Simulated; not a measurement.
# A defect in a wire: (4,0) BN nanotube, vacancy of one N, part 5 of 5

Wanted: the relaxed defect and the transmission past it, beside the channels of the perfect wire.

DFT PBE, plane waves, PAW; relaxation of a wire's period (the session's first sound run).

So far. Step 3 (The wire at its relaxed period): At the computed energy nearest the Fermi level there are 0 channels a spin, and the thermal average gives 1.4e-15 G₀; the gap is 1.83 eV. Step 4 (Relaxation of the scattering region): The largest force component on a free atom ends at 0.017 eV/Å, under the limit of 0.06. 

## (5) Transmission between the leads (continued)

Level of this step: DFT PBE, plane waves, PAW; transmission of a junction in a wire.

Projected DOS an atom over height of the atomic layer and energy from the Fermi level.  broadened by a Gaussian of 0.15 eV, since few k-points sample the long cell.

Ten even steps from '0' (0.00 states/eV) to '9' (1.23 states/eV), each cell a mean:
```
0000000000000100000100000000
0000000000000100000100000000
0101000000010000000101010000
0101010101010000000001010101
0101010101000000000000000101
0000000000000102010000000000
0000000000000101000000000000
0000000000000000000000000000
0000000000000000000000000000
0000000000000000000000000000
0000000000000000000010101000
6060505030200010406070707070
9091919191903061908080809090
3030405050618060303030303030
2010102030205020202010101020
1020101020202020202010202010
3030302020202031202030303030
3141414131302141303141414131
7272626162513151516272727282
7272727282726262727262627262
2030303131527251413020302020
1010202010303121202020201010
```
Columns: height of the atomic layer (Å) from 1.43 to 29.9 (not evenly spaced); rows upwards: energy from the Fermi level (eV) from -3.98 to 1.47.

Valence density in the ca plane at fractional y = 0.369, with atoms of B and N within 0.2 Å of it. It is the smooth field of the valence electrons, not physical close to the nuclei.

Values in e/Å³, 13 rows by 16 columns, each cell a mean:
```
0.0 0.0 0.0 0.0 0.0 0.0 0.0 0.0 0.0 0.0 0.0 0.0 0.0 0.0 0.0 0.0
0.0 0.0 0.0 0.0 0.0 0.0 0.0 0.0 0.0 0.0 0.0 0.0 0.0 0.0 0.0 0.0
0.0 0.0 0.0 0.0 0.0 0.0 0.0 0.0 0.0 0.0 0.0 0.0 0.0 0.0 0.0 0.0
0.2 0.2 0.7 0.3 0.1 0.2 0.4 0.3 0.1 0.1 0.3 0.4 0.1 0.1 0.2 0.5
0.4 0.8 2.9 1.0 0.3 0.6 2.2 1.7 0.2 0.5 1.7 2.3 0.2 0.4 1.1 2.8
0.9 0.7 1.1 0.8 0.8 0.9 1.2 1.3 0.6 1.0 1.0 1.6 0.5 1.1 0.8 1.8
1.5 0.6 0.6 0.7 1.4 0.9 0.4 0.7 1.3 1.4 0.3 0.7 1.0 1.7 0.3 0.7
0.6 0.8 2.7 1.0 0.5 0.8 1.9 1.5 0.4 0.8 1.4 2.0 0.4 0.8 1.0 2.4
0.3 0.5 1.6 0.5 0.2 0.5 1.7 1.2 0.1 0.4 1.3 1.8 0.2 0.3 0.9 2.2
0.1 0.1 0.1 0.1 0.1 0.1 0.2 0.1 0.1 0.1 0.1 0.2 0.1 0.1 0.1 0.2
0.0 0.0 0.0 0.0 0.0 0.0 0.0 0.0 0.0 0.0 0.0 0.0 0.0 0.0 0.0 0.0
0.0 0.0 0.0 0.0 0.0 0.0 0.0 0.0 0.0 0.0 0.0 0.0 0.0 0.0 0.0 0.0
0.0 0.0 0.0 0.0 0.0 0.0 0.0 0.0 0.0 0.0 0.0 0.0 0.0 0.0 0.0 0.0
```
Columns run along c (16.0 Å, from fractional 0.46 to 1.00 of the cell), rows up along a (10.0 Å). Atoms in or near the plane, at fractional coordinates: B at (0.50, 0.40), B at (0.50, 0.62), N at (0.55, 0.39), N at (0.55, 0.64), B at (0.64, 0.39), B at (0.64, 0.62), N at (0.69, 0.37), N at (0.69, 0.63), B at (0.79, 0.38), B at (0.79, 0.62), N at (0.83, 0.37), N at (0.83, 0.63), B at (0.93, 0.38), B at (0.93, 0.62) and more.

ELF in the ca plane at fractional y = 0.369, with atoms of B and N within 0.2 Å of it. It is the smooth field of the valence electrons, not physical close to the nuclei.

Ten even steps from '0' (0.00) to '9' (0.88), each cell a mean:
```
00000000000000000000000000000000000000000000
00000000000000000000000000000000000000000000
00000000000000000000000000000000000000000000
00000000000000000000000000000000000000000000
11100012100011000122000121000132100111000121
23211245410023111355200243112566200233112454
25433688730145335788610266346898510355346887
35437888840145358879720265279769610354378889
23129934850132059726720241079527610231199348
46427956841256249858721365259878622464179668
79854679845689744689646789634577356798446798
87851134228978731143149878511242179878411341
88852357537889832478447789635688457898423675
68736879942478537879832476269768622586378799
34118934840143039825730141079527610330298348
24228966850134149868830254269889610342498678
35436789840146446889720256435788401464468898
24322467620134312467410134212454101343124775
12100133200012100133100012000111000221001332
01000001000011000000000000000000000010000000
00000000000000000000000000000000000000000000
00000000000000000000000000000000000000000000
00000000000000000000000000000000000000000000
00000000000000000000000000000000000000000000
```
Columns run along c (16.0 Å, from fractional 0.18 to 0.72 of the cell), rows up along a (10.0 Å). Atoms in or near the plane, at fractional coordinates: B at (0.21, 0.38), B at (0.21, 0.62), N at (0.26, 0.37), N at (0.26, 0.63), B at (0.36, 0.39), B at (0.36, 0.62), N at (0.41, 0.38), N at (0.40, 0.63), B at (0.50, 0.40), B at (0.50, 0.62), N at (0.55, 0.39), N at (0.55, 0.64), B at (0.64, 0.39), B at (0.64, 0.62) and more.

Electrostatic potential energy in the ca plane at fractional y = 0.369, with atoms of B and N within 0.2 Å of it. With pseudopotentials it is smooth inside the atoms' cores, unlike the true potential.

Values in eV, 13 rows by 16 columns, each cell a mean:
```
  4   4   4   4   4   4   4   4   4   4   4   4   4   4   4   4
  4   4   4   4   4   4   4   4   4   4   4   4   4   4   4   4
  3   3   4   3   3   3   4   4   4   3   4   4   4   3   3   4
  0  -4  -6   0   1  -3  -1   0   2  -2   0   0   2  -1  -1  -1
-14 -41 -45 -13  -4 -41 -35 -24  -1 -34 -30 -35   0 -25 -29 -44
-13 -22 -15 -19  -9 -28 -17 -22  -6 -28 -16 -25  -7 -23 -19 -26
-19  -7  -7 -30 -18 -11  -4 -37 -20 -19  -2 -30 -22 -25  -3 -19
-15 -42 -42 -13  -7 -42 -28 -22  -4 -35 -25 -30  -3 -26 -27 -36
 -6 -19 -22  -4  -3 -25 -25 -15   0 -25 -21 -26   1 -18 -20 -34
  2   2   3   3   3   1   2   3   3   1   2   2   3   1   1   2
  4   4   4   4   4   4   4   4   4   4   4   4   4   4   4   4
  4   4   4   4   4   4   4   4   4   4   4   4   4   4   4   4
  4   4   4   4   4   4   4   4   4   4   4   4   4   4   4   4
```
Columns run along c (16.0 Å, from fractional 0.46 to 1.00 of the cell; values clipped at the 3rd and 97th percentile), rows up along a (10.0 Å). Atoms in or near the plane, at fractional coordinates: B at (0.50, 0.40), B at (0.50, 0.62), N at (0.55, 0.39), N at (0.55, 0.64), B at (0.64, 0.39), B at (0.64, 0.62), N at (0.69, 0.37), N at (0.69, 0.63), B at (0.79, 0.38), B at (0.79, 0.62), N at (0.83, 0.37), N at (0.83, 0.63), B at (0.93, 0.38), B at (0.93, 0.62) and more.

The conductance is 1.0e-7 G₀, with 0 channels a spin open in the lead. The lead's Hamiltonian steps by 34.3 meV, which the program calls too much for a lead. The largest term of the program's error estimate is 180 %, from the steps of its leads' Hamiltonians or their offsets.

## (6) What came out

| Property | Result |
| --- | --- |
| conductance of the perfect wire | 1.4e-15 G₀ |
| conductance, vacancy of one N | 1.0e-7 G₀ (one error term of 180 %, so a rough value at best) |

Summed over the computed window, 56 % of the lead's open channels pass the defect. The undoped leads have a gap, so the conductance at their level is exponentially small; the transmission in the bands is what a gate or doping would reach. Transport is coherent and elastic here: the atoms are frozen, so scattering by vibrations plays no part. In 1 run the program finds the step of the lead's Hamiltonian too large, so longer leads may change the transmission. One term of the program's error estimate for a conductance, of a junction or of the perfect wire, reaches 180 % in this session. A cutoff under the files' recommended one was taken to save time; its effect on T(E) was not tested here. A cell with an odd number of electrons ran without spin; a level of the scatterer near the Fermi level could split if spin were allowed.

Measured cost of this study's runs, whether or not they are used above, all on 4 threads of Arm Neoverse V2, shared host:

| run | level | formula | atoms | k-mesh | cutoff | wall time |
| --- | --- | --- | --- | --- | --- | --- |
| cell relaxation | PBE | BN | 16 | 1×1×19 | 420 eV | 31 s |
| SCF and transmission | PBE | BN | 16 | 1×1×19 | 350 eV | 11 min |
| relaxation of atoms | PBE, spin-polarised | B56N55 | 111 | 1×1×1 | 350 eV | 3.6 min |
| SCF, transmission and DOS | PBE | B56N55 | 111 | 1×1×3 | 350 eV | 23 min |

[Logs are printed without paths, hosts, clocks, repeated set-up lines and the standing remarks that a program may print on its own settings, such as how far it seeks lower states.]

[Hosts, paths, dates, database ids (printed as entryN), source tags and the programs' standing remarks are cut or masked in the printed files.]
